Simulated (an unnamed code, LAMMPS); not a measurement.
# Liquid sulfolane at 280 K (120 atoms): cost and accuracy of settings, part 3 of 4

One fixed geometry of liquid sulfolane at 280 K (120 atoms) is solved on a ladder of settings. A setting counts as converged where the r.m.s. difference of forces stays under 1 % of the r.m.s. force.

unnamed code; Kohn-Sham DFT, PBE+D4, PAW (set soft_2), plane waves.

The cell: 16 O, 8 S, 32 C and 64 H. The network of contacts between molecules at the start is that of the classical potential that made the cell. The density was typed from a rule of thumb and may lie off the real one at this temperature. Sampling is at Γ alone, for a cell whose shortest periodic width is 11 Å.

So far. Step 7 (R2SCAN+rVV10 (500 eV)): Forces differ from the reference by 182 meV/Å r.m.s., 22 % of their size; the pressure by -1.9 GPa and the gap by +0.38 eV. It took 1.9 min and 11 cycles; the reference's time can't be set against it, since the two runs asked for unlike analyses. Step 8 (Functional BLYP+D4): Forces differ from the reference by 147 meV/Å r.m.s., 18 % of their size; the pressure by +0.31 GPa and the gap by +0.038 eV.

## 9. Spin polarised

Spin is switched on, but no starting moments are typed.

This step: Kohn-Sham DFT, PBE+D4, PAW (set soft_2), plane waves (unnamed code).

Input file input.yaml:

```yaml
crystal:
  lattice:
    - [10.82057, 0.0, 0.0]
    - [0.0, 10.82057, 0.0]
    - [0.0, 0.0, 10.82057]
  atoms:
    [... the 120 atom lines of step 3 ...]
kpoints:
  mp_grid: { grid: [1, 1, 1] }
hamiltonian:
  xc: pbe
  dispersion: d4
scf:
  occupations: { method: fermi_dirac, width: 0.05 }
  lower_state_search: "off"
output:
  forces: true
  stress: true
  populations: intrinsic
  dos:
    method: { smearing: { sigma: 0.15 } }
    de: 0.1
    projected: { site_lists: { C: [C], H: [H], O: [O], S: [S] } }
  eigenvalues: true
magnetization:
  spin_polarized: true
```

Run with:

```bash
dft run input.yaml --threads 4 --pin off --max-ram 8192MiB --backend cpu --events-out ev --progress --plain --runs-dir out
```

Numbers of over 12 decimals in the logs are rounded to 6 here.

What it wrote:

```text
[...]
Crystal: 120 atoms, lattice volume = 1266.924 Å³
Basis set: ecut = 420 eV, 24837 PW (Γ), exchange–correlation on 150×150×150 points (8 copies of the dense FFT grid, shifted against one another)
Bands: 288, of which v1, the nominal top of the filled ones, is band 168 counted from 1 (167 counted from 0)
Symmetry: 1 space group operations
[...]
k-points: 1
[...]
SCF iter   1: F=—  HF=-25431.246860 eV  |F-HF|=—  |Δ(HF+E_count)|=         —  Δρ=6.07e-2 (↑6.07e-2 ↓6.07e-2)  dr2=2.55e2  dr2_m=0.00e0  M=0.000 μB ∫|m|=0.000 μB  β_m=0.30  ethr=3.10e-3  ⟨swp⟩=6.0  Hψ=1400  notcnv=0  defer=24
[...]
spin=Collinear: Resta preconditioning applied to the charge; magnetization (m = ρ↑ − ρ↓) channel mixes plain (no charge-response kernel on spin).
SCF iter   2: F=—  HF=-25373.245295 eV  |F-HF|=—  |Δ(HF+E_count)|=    5.80e1  Δρ=3.67e-2 (↑3.67e-2 ↓3.67e-2)  dr2=8.38e1  dr2_m=0.00e0  M=0.000 μB ∫|m|=0.000 μB  β_m=0.49  ethr=3.10e-3  ⟨swp⟩=3.0  Hψ=494  notcnv=0  defer=115
SCF iter   3: F=—  HF=-25345.536900 eV  |F-HF|=—  |Δ(HF+E_count)|=    2.77e1  Δρ=9.94e-3 (↑9.94e-3 ↓9.94e-3)  dr2=3.51e0  dr2_m=0.00e0  M=0.000 μB ∫|m|=0.000 μB  β_m=0.65  ethr=3.10e-3  ⟨swp⟩=4.0  Hψ=505  notcnv=0  defer=112
[...]
SCF iter  11: F=—  HF=-25344.730453 eV  |F-HF|=—  |Δ(HF+E_count)|=   1.96e-7  Δρ=5.34e-6 (↑5.34e-6 ↓5.34e-6)  dr2=1.32e-6  dr2_m=0.00e0  M=0.000 μB ∫|m|=0.000 μB  β_m=0.61  ethr=2.02e-9  ⟨swp⟩=2.0  Hψ=344  notcnv=0  defer=112
SCF iter  12: F=-25344.730453 eV  HF=-25344.730453 eV  |F-HF|=5.74e-8  |Δ(HF+E_count)|=   1.55e-7  Δρ=1.28e-6 (↑1.28e-6 ↓1.28e-6)  dr2=9.40e-8  dr2_m=0.00e0  M=0.000 μB ∫|m|=0.000 μB  ethr=2.98e-11  ⟨swp⟩=15.0  Hψ=2345  notcnv=0
SCF 1 converged in 12 iterations: F = -25344.730453 eV  dr2 = 9.40e-8
[...]
SCF converged after 12 iterations
Magnetization: 0.0000 μB (168.0000 up, 168.0000 down)
Absolute magnetization: 0.0000 μB (∫|ρ↑−ρ↓|)
[...]
Per-site moments (μB) at R_I (Å): [(0.0, 0.586765), (0.0, 0.586765), (0.0, 0.612033), (0.0, 0.444840), (0.0, 0.450516), (0.0, 0.439313), (0.0, 0.451703), (0.0, 0.444840), [...]
Free energy (F): -25344.730453 eV
[...]
Internal energy: -25344.730453 eV  (E = F + TS)
E sigma→0 (E₀):  -25344.730453 eV
Fermi energy:    2.076711 eV
[...]
Σ components = -25344.730453   (vs F -25344.730453, Δ=0.00e0)
--- Forces (eV/Å), atoms counted from 1 ---
  atom   1  O      1.52234637    -2.02864279    -0.28022509
  atom   2  S     -1.87741255     2.63535407     0.51004339
  atom   3  O      1.06805841     0.08025924    -0.68314365
  atom   4  C     -1.62181377     0.46648641    -0.02418824
[...]
atom 120  H     -0.34694690    -0.68653642     0.21152843
  max |Σ_I F_I| component: 1.05e-4 eV/Å
--- Stress (GPa, compression-positive) ---
        1.144681      -0.909374      -0.396457
       -0.909374       2.785928      -0.175630
       -0.396456      -0.175629       2.149754
  P = ⅓ Tr σ = 2.0268 GPa (20.268 kbar)
--- Band table (eV) ---
[...]
--- intrinsic populations: 120 sites ---
  site symbol       q [e]    m [muB]
     0      O      6.9064     0.0000
     1      S      4.0073     0.0000
     2      O      6.9009     0.0000
[...]
119      H      0.8015     0.0000
  spilling = 0.000000 (of n_electrons = 336.000000)
```

Run time: 16 s. Hardware: 4 threads of Arm Neoverse V2, shared host; peak memory 1.6 GiB.

The program notes that spin was on with no starting moments.

Keys that differ from the reference: magnetization.spin_polarized = true and scf.lower_state_search = "off".

Forces differ from the reference by 0.02 meV/Å r.m.s., 0.0024 % of their size. The run ended on the unpolarised solution; from a start without moments that doesn't show that none is preferred.

Numbers from this run:

```yaml
free_energy: -25344.7305 eV
free_energy_per_atom: -211.2061 eV/atom
scf_cycles: 12
pressure: 2.027 GPa
r_m_s_force_component: 0.8369 eV/Å
longest_force: 3.276 eV/Å
fermi_energy: 2.077 eV
spacing_of_highest_filled_and_lowest_empty_level: 5.586 eV
```

Length of the force by element:

| element | coordination | atoms | mean length of the force (eV/Å) | spread | least | most |
| --- | --- | --- | --- | --- | --- | --- |
| C | all | 32 | 1.70 | 0.725 | 0.300 | 3.14 |
| H | all | 64 | 0.920 | 0.436 | 0.264 | 2.02 |
| O | all | 16 | 1.32 | 0.750 | 0.171 | 2.55 |
| S | all | 8 | 2.02 | 0.950 | 0.561 | 3.28 |

Intrinsic-atomic-orbital charges by element:

| element | coordination | atoms | mean charge (e) | spread | least | most |
| --- | --- | --- | --- | --- | --- | --- |
| C | all | 32 | -0.437 | 0.116 | -0.579 | -0.301 |
| H | all | 64 | 0.193 | 0.0168 | 0.151 | 0.229 |
| O | all | 16 | -0.916 | 0.0107 | -0.944 | -0.901 |
| S | all | 8 | 2.03 | 0.0189 | 1.99 | 2.06 |

States in the cell by windows of 1 eV, zero at the Fermi level; the larger projections on atomic orbitals stand beside the total:

| from (eV) | to (eV) | total up | total down | C p | O p | H s | S p |
| --- | --- | --- | --- | --- | --- | --- | --- |
| -10 | -9 | 4.3 | 4.3 | 4.8 | 0.9 | 1.4 | 1.0 |
| -9 | -8 | 12.0 | 12.0 | 10.8 | 4.4 | 3.3 | 2.6 |
| -8 | -7 | 22.8 | 22.8 | 17.2 | 11.9 | 7.6 | 4.9 |
| -7 | -6 | 10.4 | 10.4 | 8.9 | 5.2 | 3.5 | 2.0 |
| -6 | -5 | 21.1 | 21.1 | 26.3 | 4.5 | 10.1 | 0.2 |
| -5 | -4 | 18.5 | 18.5 | 13.7 | 15.5 | 6.2 | 0.1 |
| -4 | -3 | 18.4 | 18.4 | 5.3 | 27.4 | 2.4 | 0.4 |
| -3 | -2 | 4.4 | 4.4 | 3.1 | 4.6 | 0.5 | 0.1 |
| -2 | 2 | 0.0 | 0.0 | 0.0 | 0.0 | 0.0 | 0.0 |
| 2 | 3 | 2.0 | 2.0 | 0.5 | 0.2 | 1.3 | 0.3 |
| 3 | 4 | 12.9 | 12.9 | 3.6 | 2.6 | 6.0 | 4.1 |
| 4 | 5 | 19.5 | 19.5 | 7.1 | 3.4 | 7.8 | 6.4 |

Between -25 and -10 eV lie 112 more states.

The levels nearest the highest filled one (over half full), pooled over k-points and spins:

| level less the highest filled one (eV) | occupation |
| --- | --- |
| -0.114 | 1 |
| -0.114 | 1 |
| -0.105 | 1 |
| -0.105 | 1 |
| 0 | 1 |
| 0 | 1 |
| 5.59 | 0 |
| 5.59 | 0 |
| 5.70 | 0 |
| 5.70 | 0 |
| 5.92 | 0 |
| 5.92 | 0 |

## 10. Accuracy high

The program's preset is set to high. The cutoff stays at 420 eV, so this doesn't test the plane-wave basis.

input.yaml, the sections that differ from step 9:

```yaml
scf:
  occupations: { method: fermi_dirac, width: 0.05 }
output:
  forces: true
  stress: true
  populations: true
  dos:
    method: { smearing: { sigma: 0.08 } }
    de: 0.1
    projected: { site_lists: { C: [C], H: [H], O: [O], S: [S] } }
  eigenvalues: true
accuracy: high
# crystal, kpoints, hamiltonian: as in step 9
# magnetization: removed
```

What it wrote:

```text
[...]
Crystal: 120 atoms, lattice volume = 1266.924 Å³
Basis set: ecut = 420 eV, 24837 PW (Γ), exchange–correlation on 180×180×180 points (8 copies of the dense FFT grid, shifted against one another)
Bands: 288, of which v1, the nominal top of the filled ones, is band 168 counted from 1 (167 counted from 0)
Symmetry: 1 space group operations
[...]
k-points: 1
[...]
SCF iter   1: F=—  HF=-25344.924210 eV  |F-HF|=—  |Δ(HF+E_count)|=         —  Δρ=7.19e-3  dr2=7.79e-1  ethr=1.77e-3  ⟨swp⟩=6.0  Hψ=1393  notcnv=0  defer=39
[...]
SCF iter  12: F=—  HF=-25344.730453 eV  |F-HF|=—  |Δ(HF+E_count)|=  9.39e-10  Δρ=3.48e-7  dr2=1.74e-9  ethr=4.76e-12  ⟨swp⟩=2.0  Hψ=343  notcnv=0
SCF iter  13: F=-25344.730453 eV  HF=-25344.730453 eV  |F-HF|=4.73e-11  |Δ(HF+E_count)|=  6.73e-10  Δρ=1.37e-7  dr2=2.69e-10  ethr=1.00e-12  ⟨swp⟩=4.0  Hψ=715  notcnv=0
SCF 1 converged in 13 iterations: F = -25344.730453 eV  dr2 = 2.69e-10
[...]
SCF converged after 13 iterations
Free energy (F): -25344.730453 eV
[...]
Internal energy: -25344.730453 eV  (E = F + TS)
E sigma→0 (E₀):  -25344.730453 eV
Fermi energy:    2.076702 eV
[...]
Σ components = -25344.730453   (vs F -25344.730453, Δ=0.00e0)
--- Forces (eV/Å), atoms counted from 1 ---
  atom   1  O      1.52235669    -2.02866178    -0.28022620
  atom   2  S     -1.87740820     2.63538246     0.51001596
  atom   3  O      1.06808826     0.08026839    -0.68317640
  atom   4  C     -1.62182968     0.46650237    -0.02417429
[...]
atom 120  H     -0.34696183    -0.68655323     0.21153549
  max |Σ_I F_I| component: 7.21e-6 eV/Å
--- Stress (GPa, compression-positive) ---
        1.144766      -0.909376      -0.396450
       -0.909376       2.786025      -0.175636
       -0.396450      -0.175636       2.149831
  P = ⅓ Tr σ = 2.0269 GPa (20.269 kbar)
--- Band table (eV) ---
[...]
--- Löwdin populations: 120 sites ---
  site symbol       q [e]
     0      O      6.7435
     1      S      3.9560
     2      O      6.7483
[...]
119      H      0.7884
  spilling = 0.018275 (of n_electrons = 336.000000)
```

The job ended after 16 s (4 threads; peak memory 1.6 GiB).

Forces differ from the reference by 0.015 meV/Å r.m.s., 0.0018 % of their size, well within a tolerance of 1 %.

## 11. Functional r2SCAN+D4 (500 eV)

The meta-GGA r2SCAN uses the kinetic energy density as well as the density and its gradient. Besides, the parameters of the dispersion term change with the functional and the cutoff goes from 420 to 500 eV.

This step: Kohn-Sham DFT, r2SCAN+D4, PAW (set soft_2), plane waves (unnamed code).

input.yaml, as its differences from that of step 10:

```diff
@@ -10,3 +10,3 @@
 hamiltonian:
-  xc: pbe
+  xc: r2scan
   dispersion: d4
@@ -23,2 +23 @@
   eigenvalues: true
-accuracy: high
```

What it wrote:

```text
[...]
Crystal: 120 atoms, lattice volume = 1266.924 Å³
Basis set: ecut = 500 eV, 32231 PW (Γ), exchange–correlation on 320×320×320 points (64 copies of the dense FFT grid, shifted against one another)
Bands: 288, of which v1, the nominal top of the filled ones, is band 168 counted from 1 (167 counted from 0)
Symmetry: 1 space group operations
[...]
k-points: 1
[...]
SCF iter   1: F=—  HF=-25418.087744 eV  |F-HF|=—  |Δ(HF+E_count)|=         —  Δρ=1.09e-2  dr2=1.89e0  dr2_τ=9.70e0  ethr=1.77e-3  ⟨swp⟩=7.0  Hψ=1406  notcnv=0  defer=49
[...]
SCF iter  10: F=—  HF=-25416.636740 eV  |F-HF|=—  |Δ(HF+E_count)|=   1.81e-7  Δρ=3.37e-6  dr2=1.29e-7  dr2_τ=1.79e-8  ethr=2.06e-10  ⟨swp⟩=2.0  Hψ=343  notcnv=0  defer=112
SCF iter  11: F=-25416.636740 eV  HF=-25416.636740 eV  |F-HF|=1.37e-8  |Δ(HF+E_count)|=   6.35e-8  Δρ=9.65e-7  dr2=1.30e-8  dr2_τ=1.54e-9  ethr=2.98e-11  ⟨swp⟩=15.0  Hψ=1794  notcnv=0
SCF 1 converged in 11 iterations: F = -25416.636740 eV  dr2 = 1.30e-8
[...]
SCF converged after 11 iterations
Free energy (F): -25416.636740 eV
[...]
Internal energy: -25416.636740 eV  (E = F + TS)
E sigma→0 (E₀):  -25416.636740 eV
Fermi energy:    1.988983 eV
[...]
Σ components = -25416.636740   (vs F -25416.636740, Δ=0.00e0)
--- Forces (eV/Å), atoms counted from 1 ---
  atom   1  O      0.97624121    -1.49759659    -0.05805202
  atom   2  S     -1.82508264     2.28165776     0.62392649
  atom   3  O      1.57610241     0.19363362    -1.17886414
  atom   4  C     -1.66176225     0.42998656     0.10749660
[...]
atom 120  H     -0.46006406    -0.84760439     0.28837446
  max |Σ_I F_I| component: 1.45e-4 eV/Å
--- Stress (GPa, compression-positive) ---
       -0.884637      -1.090149      -0.265873
       -1.090149       0.775204      -0.037063
       -0.265873      -0.037064       0.081212
  P = ⅓ Tr σ = -0.0094 GPa (-0.094 kbar)
--- Band table (eV) ---
[...]
--- Löwdin populations: 120 sites ---
  site symbol       q [e]
     0      O      6.7643
     1      S      3.9213
     2      O      6.7695
[...]
119      H      0.7901
  spilling = 0.018427 (of n_electrons = 336.000000)
```

Run time: 37 s. Hardware: 4 threads; peak memory 3 GiB; 2.4 min of CPU time.

Forces differ from the reference by 200 meV/Å r.m.s., 24 % of their size; the pressure by -2.0 GPa and the gap by +0.51 eV. It took 37 s and 11 cycles; the reference's time can't be set against it, since the two runs asked for unlike analyses.

## 12. What each setting buys

Differences are against the plane-wave reference (Kohn-Sham DFT, PBE+D4, PAW (set soft_2), plane waves), whose r.m.s. force component is 0.837 eV/Å. Energies are set beside the reference only for runs with its functional, potentials and electron count. The program adds a Pulay correction for the finite basis to its stress, so pressure follows the cutoff otherwise than in a code without one. Times are for 4 threads of Arm Neoverse V2, shared host. The reference's time includes ELF and grids, which some other runs skip.

| run | Δ force, r.m.s. (meV/Å) | share of r.m.s. force (%) | Δ energy (meV/atom) | Δ pressure (GPa) | Δ gap (eV) | cycles | time | host memory (GiB) |
| --- | --- | --- | --- | --- | --- | --- | --- | --- |
| reference | - | - | - | - | - | 10 | 15 s | 1.4 |
| cutoff 300 eV | 69.2 | 8.27 | 112 | 0.331 | -0.0118 | 11 | 10 s | 0.96 |
| support functions low | 5.53 | 0.661 | -3.72 | -0.0268 | 9.0e-4 | 11 | 80 s | 2.2 |
| functional PBE0+D4 | 287 | 34.3 | - | -3.02 | 2.17 | 17 | 2.7 min | 3.0 |
| r2SCAN+rVV10 (500 eV) | 182 | 21.7 | - | -1.94 | 0.375 | 11 | 1.9 min | 4.1 |
| functional BLYP+D4 | 147 | 17.5 | - | 0.306 | 0.0376 | 14 | 20 s | 1.4 |
| spin polarised § | 0.02 | 0.0024 | 0 | -1.0e-4 | 1.0e-4 | 12 | 16 s | 1.6 |
| accuracy high | 0.015 | 0.0018 | 0 | 0 | 0 | 13 | 16 s | 1.6 |
| functional r2SCAN+D4 (500 eV) | 200 | 23.9 | - | -2.04 | 0.505 | 11 | 37 s | 3.0 |

§ No starting moments were typed, so this run doesn't test for magnetism.

## 13. What the reference run shows

With the settings judged, the reference run is read for its physics.

Length of the force by element:

| element | coordination | atoms | mean length of the force (eV/Å) | spread | least | most |
| --- | --- | --- | --- | --- | --- | --- |
| C | all | 32 | 1.70 | 0.725 | 0.300 | 3.14 |
| H | all | 64 | 0.920 | 0.436 | 0.264 | 2.02 |
| O | all | 16 | 1.32 | 0.750 | 0.171 | 2.55 |
| S | all | 8 | 2.02 | 0.950 | 0.561 | 3.28 |

Löwdin charges by element (they lack the spilled electrons, 0.051 e an atom on average):

| element | coordination | atoms | mean charge (e) | spread | least | most |
| --- | --- | --- | --- | --- | --- | --- |
| C | all | 32 | -0.363 | 0.0993 | -0.484 | -0.248 |
| H | all | 64 | 0.206 | 0.0179 | 0.161 | 0.243 |
| O | all | 16 | -0.757 | 0.0095 | -0.778 | -0.741 |
| S | all | 8 | 2.09 | 0.0196 | 2.04 | 2.12 |

States in the cell by windows of 1 eV, zero at the Fermi level; the larger projections on atomic orbitals stand beside the total:

| from (eV) | to (eV) | total | C p | O p | H s | S p |
| --- | --- | --- | --- | --- | --- | --- |
| -10 | -9 | 6.2 | 3.5 | 0.6 | 1.0 | 0.7 |
| -9 | -8 | 26.0 | 11.8 | 4.6 | 3.6 | 2.8 |
| -8 | -7 | 43.5 | 16.5 | 11.2 | 7.4 | 4.6 |
| -7 | -6 | 21.9 | 9.0 | 5.7 | 3.4 | 2.4 |
| -6 | -5 | 41.2 | 25.5 | 4.4 | 9.9 | 0.2 |
| -5 | -4 | 37.7 | 15.1 | 14.3 | 6.6 | 0.1 |
| -4 | -3 | 36.4 | 4.7 | 27.6 | 2.5 | 0.4 |
| -3 | -2 | 11.1 | 3.9 | 5.9 | 0.7 | 0.1 |
| -2 | 2 | 0.0 | 0.0 | 0.0 | 0.0 | 0.0 |
| 2 | 3 | 3.5 | 0.4 | 0.2 | 1.2 | 0.3 |
| 3 | 4 | 24.3 | 3.4 | 2.4 | 5.6 | 3.9 |
| 4 | 5 | 38.8 | 6.9 | 3.4 | 8.0 | 6.3 |

Between -25 and -10 eV lie 112 more states.

The levels nearest the highest filled one (over half full), pooled over k-points and spins:

| level less the highest filled one (eV) | occupation |
| --- | --- |
| -0.219 | 2 |
| -0.186 | 2 |
| -0.166 | 2 |
| -0.114 | 2 |
| -0.105 | 2 |
| 0 | 2 |
| 5.59 | 0 |
| 5.70 | 0 |
| 5.92 | 0 |
| 5.98 | 0 |
| 6.07 | 0 |
| 6.11 | 0 |

Electrostatic potential energy in the bc plane at fractional x = 0.251, with atoms of H and O and S and C within 0.2 Å of it. With pseudopotentials it is smooth inside the atoms' cores, unlike the true potential.

Values in eV, 13 rows by 16 columns, each cell a mean:
```
 -4   2   5   5   5   5   5   5   5   6   6   6   5   4   4   3
-22   0   5   5   6   6   4   0   4   6   6   5  -3 -12  -4 -17
-14  -1   4   5   6   6   5   3   4   6   6 -17 -32 -34 -13 -21
-30 -27   1   4   5   4   5   4   1   2   6  -5  -9  -5   0  -1
 -6  -5   4   5   2 -10 -13  -4 -14  -1   5   6   6   5   4   3
  5   5   5   5   4 -17 -39 -17 -27 -19   0   5   6   6   6   6
  6   6   5   4   0 -18 -20   0   2  -2   3   6   6   5   0   5
  4   5   5   0 -24 -26 -28  -2   5   5   6   6   6  -7 -38 -12
-10   4   6   5   3   3  -4   0   5   6   6   5   5   0 -30 -32
-18   1   6   6   5   5   5   6   6   6   5  -9  -8  -6 -26 -35
  2   5   6   6   5   5   6   6   0   5   6  -1  -8 -21  -4  -3
  6   6   6   6   5   5   5  -4 -37 -14   6   6   2 -24  -1   5
  5   6   6   5   5   5   5   3  -7   2   7   6   5   3   4   5
```
Columns run along b (10.8 Å; values clipped at the 3rd and 97th percentile), rows up along c (10.8 Å). Atoms in or near the plane, at fractional coordinates: H at (0.03, 0.90), O at (0.90, 0.41), S at (0.95, 0.29), H at (0.74, 0.24), H at (0.84, 0.11), O at (0.53, 0.10), C at (0.36, 0.44), C at (0.39, 0.58), H at (0.27, 0.42), H at (0.59, 0.54).

ELF in the bc plane at fractional x = 0.251, with atoms of H and O and S and C within 0.2 Å of it. It is the smooth field of the valence electrons, not physical close to the nuclei.

Ten even steps from '0' (0.01 × 1e-1) to '9' (9.95 × 1e-1), each cell a mean:
```
897101553000000001000000000015
999500121000454200000000111138
999500000002899720001122345558
775100000001899610025666568875
663232000000343100047777657875
765688400000000132037877745446
534788400442002798115776432113
655665105997314898401342100003
454321028998556677410000011002
111000016884388568862000111000
000000001464377689996000000000
000000123589743479994000013331
200002788755641036641001468886
300003999943874000000003787687
310001899868998400000002686576
421100277547998400000000146775
654420001013653000005773124412
777641000000000000018999668734
677741000000002343006999767755
466530000000036787302787676422
234310000000158888720136999510
000000000000268658840027999710
000000000000157888740004888400
121001442000013566410000111000
```
Columns run along b (10.8 Å), rows up along c (10.8 Å). Atoms in or near the plane, at fractional coordinates: H at (0.03, 0.90), O at (0.90, 0.41), S at (0.95, 0.29), H at (0.74, 0.24), H at (0.84, 0.11), O at (0.53, 0.10), C at (0.36, 0.44), C at (0.39, 0.58), H at (0.27, 0.42), H at (0.59, 0.54).

Mean Löwdin charges: C -0.36, H +0.21, O -0.76, S +2.09 e (they miss 1.8 % of the electrons, so they add up to more than the cell's charge). The largest share in the top eV of filled states is O p (72 % of the projected weight), and in the lowest eV of empty states H s (31 % of the projected weight).

(Part 3 of 4 ends here.)

[Logs are printed without paths, hosts, clocks, repeated set-up lines and the standing remarks that a program may print on its own settings, such as how far it seeks lower states.]

[Hosts, paths, dates, database ids (printed as entryN), source tags and the programs' standing remarks are cut or masked in the printed files.]
